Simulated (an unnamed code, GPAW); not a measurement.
# Pb chain with an H atom on top of one atom: current against bias, fitted and tested on a withheld row

System: Pb chain with an H atom on top of one atom, 13 Pb and 1 H in the cell. Cell as run: a = 9.000, b = 9.000, c = 37.700 Å, angles 90.0, 90.0, 90.0°, 14 atoms.

Method: unnamed-code plane waves; relaxation of the junction with the lead ends held; PAW set soft_1; GPAW LCAO, PAW setups; Landauer transmission from Green's functions with principal layers (ASE), zero bias (GPAW 26.7.0). Settings shared by all rows: DZP basis, PBE, grid spacing 0.2 Å, smearing width 0.1 eV, energies (-2, 2, 0.025) eV, broadening 0.0001 eV, 1×1×2 SCF mesh, 13 k-points along the leads, period 8.7 Å, temperature 300 K. The run had no spin polarisation, so a magnetic state, which chains and small molecules with open shells often have, wasn't tested. Spin-orbit coupling is left out, which matters for the heavy atoms here. The currents use the zero-bias T(E) throughout, which holds only while the bias is small against the distance to the nearest feature.

Current through one cell, from the zero-bias transmission. not self-consistent under bias; the bias window is split evenly.

The table, with one value held back:

```tsv
bias (V)	current (μA)
0.1	14.6
0.2	29.1
0.5	?
1	142.0
1.5	200.1
2	244.6
```

Q: What current should the row at bias = 0.5 V hold? Fit a suitable law to the other rows.

**Law.** With a transmission fixed at zero bias and a window split evenly, the current is odd in the bias: the first term is the conductance and the next ones follow the change of the transmission across the window. In symbols, I = c1 V + c3 V³ + c5 V⁵, with current in μA.

**Fit.** Least squares on 5 rows gives c1 = 148.379, c3 = -6.7293 and c5 = 0.05157.

```tsv
bias (V)	computed	fit	computed − fit
0.1	14.6	14.83	-0.23
0.2	29.1	29.62	-0.52
1	142.0	141.70	0.30
1.5	200.1	200.25	-0.15
2	244.6	244.57	0.03
```

In this fit the linear term is a conductance of 1.92 G₀ (G₀ = 77.48 μS).

**Prediction.** At bias = 0.5 V the law predicts 73.35 μA. The computed value is 72.3 μA, 1.05 below the prediction (1.4 % of it). The row lies between fitted rows, so this is an interpolation. The miss is 3.5 times the rms residual of the fit, 0.30.

Measured cost: 82 s on 1 thread of Intel Xeon Platinum 8375C at 2.90GHz (Ice Lake), shared host (GPAW, transmission, PBE, LCAO, HPb13, 14 atoms, k-mesh 1×1×2, basis dzp, transverse mesh 1×1).

[Logs are printed without paths, hosts, clocks, repeated set-up lines and the standing remarks that a program may print on its own settings, such as how far it seeks lower states.]

[Hosts, paths, dates, database ids (printed as entryN), source tags and the programs' standing remarks are cut or masked in the printed files.]
